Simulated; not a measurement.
# Simulated STM of Cr(100)-p(2x2)-Bi surface alloy

What would an STM show on Cr(100)-p(2x2)-Bi surface alloy at several biases?

Program: an electronic-structure code. Level of theory: plane-wave DFT, PBE, built-in PAW, in the first sound run; inputs show where later runs differ. Results are calculated unless marked as measured.

This is a report of a sequence of runs, with most program output left out.

## 1. The structure

The cell holds 20 atoms: 19 Cr and 1 Bi. Cell: a = 5.760 Å, b = 5.760 Å, c = 23.204 Å, α = 90.0°, β = 90.0°, γ = 90.0°. Vacuum lies along c.

## 2. Relaxing the slab

The structure is relaxed first, because levels and dipoles at a surface follow the positions of the outer atoms.

Input file input.yaml:

```yaml
crystal:
  lattice:
    - [5.76, 0.0, 0.0]
    - [0.0, 5.76, 0.0]
    - [0.0, 0.0, 23.204]
  atoms:
    - { symbol: Cr, position: [0.0, 0.0, 0.3663161524], spin: 2.0 }
    - { symbol: Cr, position: [0.0, 0.5, 0.3663161524], spin: 2.0 }
    - { symbol: Cr, position: [0.5, 0.0, 0.3663161524], spin: 2.0 }
    - { symbol: Cr, position: [0.5, 0.5, 0.3663161524], spin: 2.0 }
    - { symbol: Cr, position: [0.25, 0.25, 0.4283744182], spin: -2.0 }
    - { symbol: Cr, position: [0.25, 0.75, 0.4283744182], spin: -2.0 }
    - { symbol: Cr, position: [0.75, 0.25, 0.4283744182], spin: -2.0 }
    - { symbol: Cr, position: [0.75, 0.75, 0.4283744182], spin: -2.0 }
    - { symbol: Cr, position: [0.0, 0.0, 0.490432684], spin: 2.0 }
    - { symbol: Cr, position: [0.0, 0.5, 0.490432684], spin: 2.0 }
    - { symbol: Cr, position: [0.5, 0.0, 0.490432684], spin: 2.0 }
    - { symbol: Cr, position: [0.5, 0.5, 0.490432684], spin: 2.0 }
    - { symbol: Cr, position: [0.25, 0.25, 0.5524909498], spin: -2.0 }
    - { symbol: Cr, position: [0.25, 0.75, 0.5524909498], spin: -2.0 }
    - { symbol: Cr, position: [0.75, 0.25, 0.5524909498], spin: -2.0 }
    - { symbol: Cr, position: [0.75, 0.75, 0.5524909498], spin: -2.0 }
    - { symbol: Cr, position: [0.0, 0.0, 0.6145492157], spin: 2.0 }
    - { symbol: Cr, position: [0.0, 0.5, 0.6145492157], spin: 2.0 }
    - { symbol: Cr, position: [0.5, 0.0, 0.6145492157], spin: 2.0 }
    - { symbol: Bi, position: [0.5, 0.5, 0.6336838476] }
magnetization:
  spin_polarized: true
kpoints:
  mp_grid: { grid: [5, 5, 1] }
hamiltonian:
  xc: pbe
scf:
  occupations: { method: fermi_dirac, width: 0.1 }
  convergence: { dr2_threshold: 1.0e-08 }
efield:
  axis: 3
  dipole_correction: true
  ramp_position: 0.97
  ramp_width: 0.06
relax:
  f_tol: 0.015
  max_steps: 90
  constraints: [{ sites: [0, 1, 2, 3, 4, 5, 6, 7] }]
output:
  write_potential: true
  write_density: true
  volumetric_format: npy
```

Run with:

```console
> dft run input.yaml --threads 4 --pin off --max-ram 12288MiB --backend cpu --events-out ev --progress --plain --runs-dir out
```

It took 5.7 min on 4 threads of Intel Xeon Platinum 8375C at 2.90GHz (Ice Lake), shared host; peak memory 3.5 GiB; 21 min of CPU time.

Relaxation path:

| step | energy less that of the first step (eV) | largest force component (eV/Å) |
| --- | --- | --- |
| 1 | 0.0000 | 1.7949 |
| 2 | -0.2547 | 0.3749 |
| 3 | -0.1883 | 0.9844 |
| 4 | -0.3177 | 0.0859 |
| 5 | -0.3212 | 0.0203 |
| 6 | -0.3212 | 0.0032 |

Relaxation step 3 was tried and not accepted.

The run keeps the 8 symmetry operations that it works with, so distortions that break them were not tested.

The atoms that moved most (Å):

| atom | dx | dy | dz | length |
| --- | --- | --- | --- | --- |
| Bi20 | 0.000 | 0.000 | 0.312 | 0.312 |
| Cr18 | 0.000 | 0.000 | -0.073 | 0.073 |
| Cr19 | 0.000 | 0.000 | -0.073 | 0.073 |
| Cr17 | 0.000 | 0.000 | -0.063 | 0.063 |
| Cr12 | 0.000 | 0.000 | 0.029 | 0.029 |
| Cr16 | -0.002 | -0.002 | 0.026 | 0.026 |
| Cr15 | -0.002 | 0.002 | 0.026 | 0.026 |
| Cr14 | 0.002 | -0.002 | 0.026 | 0.026 |

This step gave:

* energy at zero smearing: -76562.5223 eV
* total moment: 12.53 μB
* work function, upper face: 3.769 eV
* work function, lower face: 3.727 eV
* dipole along the normal: -0.007658 e·Å
* step between the vacuum levels: 0.04177 eV

Site moment by atom:

| atom | site moment (μB) |
| --- | --- |
| Cr1 | 2.60 |
| Cr2 | 2.61 |
| Cr3 | 2.61 |
| Cr4 | 2.62 |
| Cr5 | -1.57 |
| Cr6 | -1.57 |
| Cr7 | -1.57 |
| Cr8 | -1.57 |
| Cr9 | 1.24 |
| Cr10 | 1.34 |
| Cr11 | 1.34 |
| Cr12 | 1.32 |
| Cr13 | -1.49 |
| Cr14 | -1.49 |
| Cr15 | -1.49 |
| Cr16 | -1.49 |
| Cr17 | 2.48 |
| Cr18 | 2.25 |
| Cr19 | 2.25 |
| Bi20 | -0.01 |

The relaxation took 6 steps and lowered the energy by 0.32 eV; the largest force on the free atoms ends at 0.0032 eV/Å.

The work function of the upper face is 3.77 eV.

## 3. Band densities for the images

This step: plane-wave DFT, PBE, built-in PAW; Tersoff-Hamann images.

In the Tersoff-Hamann model the current follows the density of the states between the Fermi level and the bias, at the tip's place. That density is a faint tail, so the mesh is dense, empty bands are added and converged tightly, and narrow windows give the spectrum.

Input file input.yaml:

```yaml
crystal:
  lattice:
    - [5.76, 0.0, 0.0]
    - [0.0, 5.76, 0.0]
    - [0.0, 0.0, 23.204]
  atoms:
    - { symbol: Cr, position: [0.0, 0.0, 0.3663161524], spin: 2.0 }
    - { symbol: Cr, position: [0.0, 0.5, 0.3663161524], spin: 2.0 }
    - { symbol: Cr, position: [0.5, 0.0, 0.3663161524], spin: 2.0 }
    - { symbol: Cr, position: [0.5, 0.5, 0.3663161524], spin: 2.0 }
    - { symbol: Cr, position: [0.25, 0.25, 0.4283744182], spin: -2.0 }
    - { symbol: Cr, position: [0.25, 0.75, 0.4283744182], spin: -2.0 }
    - { symbol: Cr, position: [0.75, 0.25, 0.4283744182], spin: -2.0 }
    - { symbol: Cr, position: [0.75, 0.75, 0.4283744182], spin: -2.0 }
    - { symbol: Cr, position: [0.0, 0.0, 0.4906432641], spin: 2.0 }
    - { symbol: Cr, position: [0.0, 0.5, 0.4901526014], spin: 2.0 }
    - { symbol: Cr, position: [0.5, 0.0, 0.4901526014], spin: 2.0 }
    - { symbol: Cr, position: [0.5, 0.5, 0.491682958], spin: 2.0 }
    - { symbol: Cr, position: [0.2503234832, 0.2503234832, 0.5536121956], spin: -2.0 }
    - { symbol: Cr, position: [0.2503234832, 0.7496765168, 0.5536121956], spin: -2.0 }
    - { symbol: Cr, position: [0.7496765168, 0.2503234832, 0.5536121956], spin: -2.0 }
    - { symbol: Cr, position: [0.7496765168, 0.7496765168, 0.5536121956], spin: -2.0 }
    - { symbol: Cr, position: [0.0, 0.0, 0.6118325454], spin: 2.0 }
    - { symbol: Cr, position: [0.0, 0.5, 0.6113978065], spin: 2.0 }
    - { symbol: Cr, position: [0.5, 0.0, 0.6113978065], spin: 2.0 }
    - { symbol: Bi, position: [0.5, 0.5, 0.6471102766] }
magnetization:
  spin_polarized: true
kpoints:
  mp_grid: { grid: [10, 10, 1] }
hamiltonian:
  xc: pbe
scf:
  occupations: { method: fermi_dirac, width: 0.05 }
  convergence: { dr2_threshold: 1.0e-09 }
  n_extra_bands: 38
efield:
  axis: 3
  dipole_correction: true
  ramp_position: 0.97
  ramp_width: 0.06
output:
  band_densities:
    - { e_range: [-0.3, 0] }
    - { e_range: [-1.0, 0] }
    - { e_range: [-2.0, 0] }
    - { e_range: [0, 0.3] }
    - { e_range: [0, 1.0] }
    - { e_range: [0, 2.0] }
    - { e_range: [-2.0, -1.8] }
    - { e_range: [-1.8, -1.6] }
    - { e_range: [-1.6, -1.4] }
    - { e_range: [-1.4, -1.2] }
    - { e_range: [-1.2, -1.0] }
    - { e_range: [-1.0, -0.8] }
    - { e_range: [-0.8, -0.6] }
    - { e_range: [-0.6, -0.4] }
    - { e_range: [-0.4, -0.2] }
    - { e_range: [-0.2, 0.0] }
    - { e_range: [0.0, 0.2] }
    - { e_range: [0.2, 0.4] }
    - { e_range: [0.4, 0.6] }
    - { e_range: [0.6, 0.8] }
    - { e_range: [0.8, 1.0] }
    - { e_range: [1.0, 1.2] }
    - { e_range: [1.2, 1.4] }
    - { e_range: [1.4, 1.6] }
    - { e_range: [1.6, 1.8] }
    - { e_range: [1.8, 2.0] }
  band_residual_tolerance: 0.0001
  dos: { projected: true, e_range: [-5, 4] }
  write_potential: true
  write_density: true
  volumetric_format: npy
```

It took 8.4 min on 4 threads; peak memory 6.8 GiB; 33 min of CPU time.

This step gave:

```yaml
energy_at_zero_smearing: -76562.5389 eV
total_moment: 12.32 μB
work_function_upper_face: 3.758 eV
work_function_lower_face: 3.716 eV
dipole_along_the_normal: -0.007639 e·Å
decay_constant_at_minus_0p3_v: 1.054 Å⁻¹
decay_constant_at_minus_1_v: 1.101 Å⁻¹
decay_constant_at_minus_2_v: 1.133 Å⁻¹
decay_constant_at_plus_0p3_v: 1.112 Å⁻¹
decay_constant_at_plus_1_v: 0.9891 Å⁻¹
decay_constant_at_plus_2_v: 0.8348 Å⁻¹
step_between_the_vacuum_levels: 0.04167 eV
```

Tip height over the top atom over a1 and a2. Constant current at the density 3.279e-04 e/Å^3, sample bias +0.3 V, tip polarisation 0.4 along the up spin.

Values in Å, 12 rows by 16 columns, each cell a mean:
```
2.55 2.52 2.46 2.37 2.25 2.17 2.13 2.12 2.13 2.12 2.13 2.18 2.28 2.39 2.47 2.53
2.46 2.43 2.37 2.29 2.19 2.16 2.18 2.22 2.23 2.21 2.17 2.16 2.21 2.30 2.38 2.44
2.33 2.30 2.25 2.19 2.20 2.29 2.40 2.48 2.51 2.47 2.38 2.27 2.19 2.20 2.26 2.31
2.18 2.17 2.15 2.19 2.38 2.57 2.71 2.80 2.83 2.79 2.69 2.54 2.32 2.18 2.15 2.17
2.13 2.13 2.15 2.29 2.54 2.74 2.88 2.97 2.99 2.96 2.87 2.72 2.47 2.26 2.15 2.13
2.12 2.13 2.18 2.35 2.63 2.82 2.96 3.04 3.07 3.03 2.94 2.80 2.55 2.31 2.17 2.12
2.12 2.12 2.17 2.32 2.59 2.79 2.93 3.01 3.03 3.00 2.91 2.76 2.51 2.29 2.15 2.12
2.16 2.15 2.15 2.23 2.45 2.64 2.79 2.87 2.90 2.86 2.77 2.61 2.38 2.21 2.14 2.15
2.26 2.23 2.19 2.17 2.26 2.41 2.55 2.64 2.67 2.62 2.53 2.39 2.22 2.18 2.20 2.24
2.41 2.39 2.33 2.25 2.18 2.18 2.24 2.30 2.32 2.29 2.23 2.18 2.19 2.26 2.34 2.39
2.52 2.50 2.43 2.34 2.23 2.16 2.13 2.14 2.15 2.14 2.14 2.17 2.26 2.36 2.45 2.50
2.57 2.55 2.49 2.39 2.27 2.18 2.14 2.12 2.12 2.12 2.14 2.19 2.31 2.41 2.50 2.56
```
Columns: a1 from 0 to 0.95; rows upwards: a2 from 0 to 0.95.

Tip height over the top atom over a1 and a2. Constant current at the density 1.240e-05 e/Å^3, sample bias +0.3 V, tip polarisation 0.4 along the up spin.

Ten even steps from '0' (3.68 Å) to '9' (4.42 Å):
```
33322110000000112233
33322111111111112233
22222222222222222222
22222223444443222222
11122344556554432211
11122456677766542211
00123467788877643210
00124567899987654210
00124578999998754210
00124678999998764210
00124578999998754210
00124567899987654210
00123467788877643210
11122456677766542211
11122344556554432211
22222223444443222222
22222222222222222222
33322111111111112233
33322110000000112233
33322110000000112233
```
Columns: a1 from 0 to 0.95; rows upwards: a2 from 0 to 0.95.

Tip height over the top atom over a1 and a2. Constant current at the density 1.675e-04 e/Å^3, sample bias -0.3 V.

Ten even steps from '_' (2.40 Å) to '@' (2.77 Å):
```
::::....____________..____________....::
........__________......__________......
......__________..........__________....
..____________....::::::....____________
____________..::----------::..__________
__________..::--==++++++==--::..________
________..::--++**######**++--::..______
______....--==**##%%%%%%##**==--....____
____....::--++##%%@@@@@@%%##++--::....__
........::--++##%%@@@@@@%%##++--::......
____....::--++##%%@@@@@@%%##++--::....__
______....--==**##%%%%%%##**==--....____
________..::--++**######**++--::..______
__________..::--==++++++==--::..________
____________..::----------::..__________
..____________....::::::....____________
......__________..........__________....
........__________......__________......
::::....____________..____________....::
::::......__________..__________......::
```
Columns: a1 from 0 to 0.95; rows upwards: a2 from 0 to 0.95.

Tip height over the top atom over a1 and a2. Constant current at the density 5.810e-04 e/Å^3, sample bias -1 V, tip polarisation 0.4 along the up spin.

Ten even steps from '_' (2.35 Å) to '@' (2.77 Å):
```
____________..::----------::..__________
____________..::----------::..__________
____________..::----------::..__________
____________..::--======--::..__________
__________..::--==++++++==--::..________
..........::--==++******++==--::........
::::::::::--==++##########++==--::::::::
----------==++##%%%%@@%%%%##++==--------
--------==++**##%%@@@@@@%%##**++==------
--------==++**##@@@@@@@@@@##**++==------
--------==++**##%%@@@@@@%%##**++==------
----------==++##%%%%@@%%%%##++==--------
::::::::::--==++##########++==--::::::::
..........::--==++******++==--::........
__________..::--==++++++==--::..________
____________..::--======--::..__________
____________..::----------::..__________
____________..::----------::..__________
____________..::----------::..__________
____________..::----------::..__________
```
Columns: a1 from 0 to 0.95; rows upwards: a2 from 0 to 0.95.

Density over a1 and a2. Constant height 4 Å over the top atom, sample bias +0.3 V, tip polarisation 0.4 along the up spin.

Ten even steps from '0' (0.64 × 1e-5 e/Å³) to '9' (3.41 × 1e-5 e/Å³):
```
11110000000000000111
11110000000000000111
11100000111110000011
00000111122211110000
00001122333332211000
00001223455543221000
00001234667664321000
00011346788876431100
00012356899986532100
00012357899987532100
00012356899986532100
00011346788876431100
00001234667664321000
00001223455543221000
00001122333332211000
00000111122211110000
11100000111110000011
11110000000000000111
11110000000000000111
11110000000000000111
```
Columns: a1 from 0 to 0.95; rows upwards: a2 from 0 to 0.95.

The local density of states 4 A over the top atom by energy, zero at the Fermi level; values in e/(Å³ eV):

| energy (eV) | mean over the cell | over Bi (atom 20) | over Cr (atom 17) |
| --- | --- | --- | --- |
| -1.90 | 6.4e-6 | 1.9e-5 | 2.1e-6 |
| -1.70 | 6.3e-6 | 1.5e-5 | 2.6e-6 |
| -1.50 | 6.8e-6 | 1.4e-5 | 4.4e-6 |
| -1.30 | 5.4e-6 | 9.3e-6 | 4.7e-6 |
| -1.10 | 4.0e-6 | 8.1e-6 | 2.7e-6 |
| -0.90 | 7.9e-6 | 1.5e-5 | 4.1e-6 |
| -0.70 | 1.1e-5 | 2.3e-5 | 5.3e-6 |
| -0.50 | 2.4e-5 | 5.8e-5 | 1.2e-5 |
| -0.30 | 3.4e-5 | 2.1e-5 | 3.4e-5 |
| -0.10 | 2.4e-5 | 3.3e-5 | 2.9e-5 |
| 0.10 | 2.1e-5 | 4.9e-5 | 2.2e-5 |
| 0.30 | 3.3e-5 | 9.5e-5 | 2.6e-5 |
| 0.50 | 3.5e-5 | 6.5e-5 | 3.2e-5 |
| 0.70 | 8.2e-5 | 8.6e-5 | 4.9e-5 |
| 0.90 | 8.6e-5 | 9.2e-5 | 7.1e-5 |
| 1.10 | 1.7e-4 | 1.5e-4 | 2.0e-4 |
| 1.30 | 1.1e-4 | 1.3e-4 | 1.1e-4 |
| 1.50 | 6.3e-5 | 1.1e-4 | 4.4e-5 |
| 1.70 | 2.6e-4 | 4.3e-4 | 1.6e-4 |

Table of spin polarisation of the vacuum states at 4 A by energy, zero at the Fermi level:

| energy (eV) | mean over the cell | over Bi (atom 20) | over Cr (atom 17) |
| --- | --- | --- | --- |
| -1.90 | -0.111 | -0.244 | 0.603 |
| -1.70 | -0.202 | -0.251 | 0.124 |
| -1.50 | 0.385 | 0.320 | 0.645 |
| -1.30 | -0.0958 | -0.263 | 0.375 |
| -1.10 | 0.0758 | -0.124 | 0.549 |
| -0.90 | -0.0757 | -0.349 | 0.0115 |
| -0.70 | 0.159 | 0.0346 | 0.0748 |
| -0.50 | -0.0212 | -0.529 | 0.252 |
| -0.30 | 0.594 | -0.0818 | 0.656 |
| -0.10 | 0.402 | 0.428 | 0.624 |
| 0.10 | 0.799 | 0.847 | 0.906 |
| 0.30 | 0.726 | 0.869 | 0.703 |
| 0.50 | 0.0916 | 0.691 | -0.155 |
| 0.70 | -0.427 | -0.271 | -0.413 |
| 0.90 | -0.645 | -0.524 | -0.774 |
| 1.10 | -0.867 | -0.765 | -0.929 |
| 1.30 | -0.727 | -0.528 | -0.900 |
| 1.50 | -0.368 | -0.303 | -0.371 |
| 1.70 | 0.530 | 0.400 | 0.794 |

States from -2 to 0 eV. Table of planar mean of the window's density by height over the top atom:

| height over the top atom (Å) | planar mean of the window's density (e/Å³) |
| --- | --- |
| 1.50 | 0.00629 |
| 1.75 | 0.00379 |
| 2.00 | 0.00223 |
| 2.25 | 0.00130 |
| 2.50 | 7.5e-4 |
| 2.75 | 4.3e-4 |
| 3.00 | 2.5e-4 |
| 3.25 | 1.4e-4 |
| 3.50 | 8.1e-5 |
| 3.75 | 4.6e-5 |
| 4.00 | 2.6e-5 |
| 4.25 | 1.5e-5 |
| 4.50 | 8.4e-6 |
| 4.75 | 4.8e-6 |
| 5.00 | 2.7e-6 |
| 5.25 | 1.5e-6 |
| 5.50 | 8.6e-7 |
| 5.75 | 4.9e-7 |
| 6.00 | 2.8e-7 |
| 6.25 | 1.6e-7 |
| 6.50 | 8.9e-8 |
| 6.75 | 5.1e-8 |

Projected DOS per atom over height of the atomic layer and energy from the Fermi level. Layers: Cr4 Cr4 Cr4 Cr4 Cr3 Bi from below.

Ten even steps from '0' (0.14 states/eV) to '9' (3.32 states/eV), each cell a mean:
```
455550
678750
789990
323351
311120
211120
201121
312221
633340
744460
444551
555551
555551
344441
353322
343433
234322
134313
012101
000001
000000
000000
```
Columns: height of the atomic layer (Å) from 8.5 to 15.0 (not evenly spaced); rows upwards: energy from the Fermi level (eV) from -4.97 to 1.82.

Site moment by atom:

| atom | site moment (μB) |
| --- | --- |
| Cr1 | 2.59 |
| Cr2 | 2.60 |
| Cr3 | 2.60 |
| Cr4 | 2.62 |
| Cr5 | -1.58 |
| Cr6 | -1.58 |
| Cr7 | -1.58 |
| Cr8 | -1.58 |
| Cr9 | 1.25 |
| Cr10 | 1.35 |
| Cr11 | 1.35 |
| Cr12 | 1.33 |
| Cr13 | -1.51 |
| Cr14 | -1.51 |
| Cr15 | -1.51 |
| Cr16 | -1.51 |
| Cr17 | 2.47 |
| Cr18 | 2.25 |
| Cr19 | 2.25 |
| Bi20 | -0.01 |

Spin density in the ca plane at fractional y = 0.500, with atoms of Cr and Bi within 0.2 Å of it.

Ten even steps from '0' (0.0 e/Å³) to '9' (3.4 e/Å³), each cell a mean:
```
00003651000013200001363000000000000000000000
00001110000000000000110000000000000000000000
00000000000000000000000000000000000000000000
00000000000000000000000000000000000000000000
00000000000000000000000000000000000000000000
00001110000000000000000000000000000000000000
00003751000013200000000000000000000000000000
00014961000024310000000000000000000000000000
00002321000011100000000000000000000000000000
00000000000000000000000000000000000000000000
00000000000000000000000000000000000000000000
00000000000000000000000000000000000000000000
00000000000000000000000000000000000000000000
00002321000011100000231000000000000000000000
00004961000025300001584100000000000000000000
```
Columns run along c (16.0 Å, from fractional 0.28 to 0.97 of the cell), rows up along a (5.8 Å). Atoms in or near the plane, at fractional coordinates: Cr at (0.37, 0.00), Cr at (0.37, 0.50), Cr at (0.49, 0.00), Cr at (0.49, 0.50), Cr at (0.61, 0.00), Bi at (0.65, 0.50).

Band density in the ca plane at fractional y = 0.500, with atoms of Cr and Bi within 0.2 Å of it.

Ten steps, logarithmic in the rise over the least value, from '0' (0.00 Å⁻³) to '9' (0.26 Å⁻³), each cell a mean:
```
12357986322468753125787542110000000000000000
12334653212245422112444332100000000000000000
11233332211222221222222222110000000000000000
11223332211122222222122222110000000000000000
12233332211123222211122232210000000000000000
12345653111235532211112222211000000000000000
13457986212468854210111222221000000000000000
23468997312579864210111221221000000000000000
12346775212357643211111222221000000000000000
12334442111124322211122222211000000000000000
12233332211122222221112222210000000000000000
11223332211122221222222222110000000000000000
12234443211233322112233322100000000000000000
12346775212357642114675432100000000000000000
12468997323578863226898642110000000000000000
```
Columns run along c (16.0 Å, from fractional 0.28 to 0.97 of the cell), rows up along a (5.8 Å). Atoms in or near the plane, at fractional coordinates: Cr at (0.37, 0.00), Cr at (0.37, 0.50), Cr at (0.49, 0.00), Cr at (0.49, 0.50), Cr at (0.61, 0.00), Bi at (0.65, 0.50).

(Continued in part 2 of 2.)

[Logs are printed without paths, hosts, clocks, repeated set-up lines and the standing remarks that a program may print on its own settings, such as how far it seeks lower states.]

[Hosts, paths, dates, database ids (printed as entryN), source tags and the programs' standing remarks are cut or masked in the printed files.]
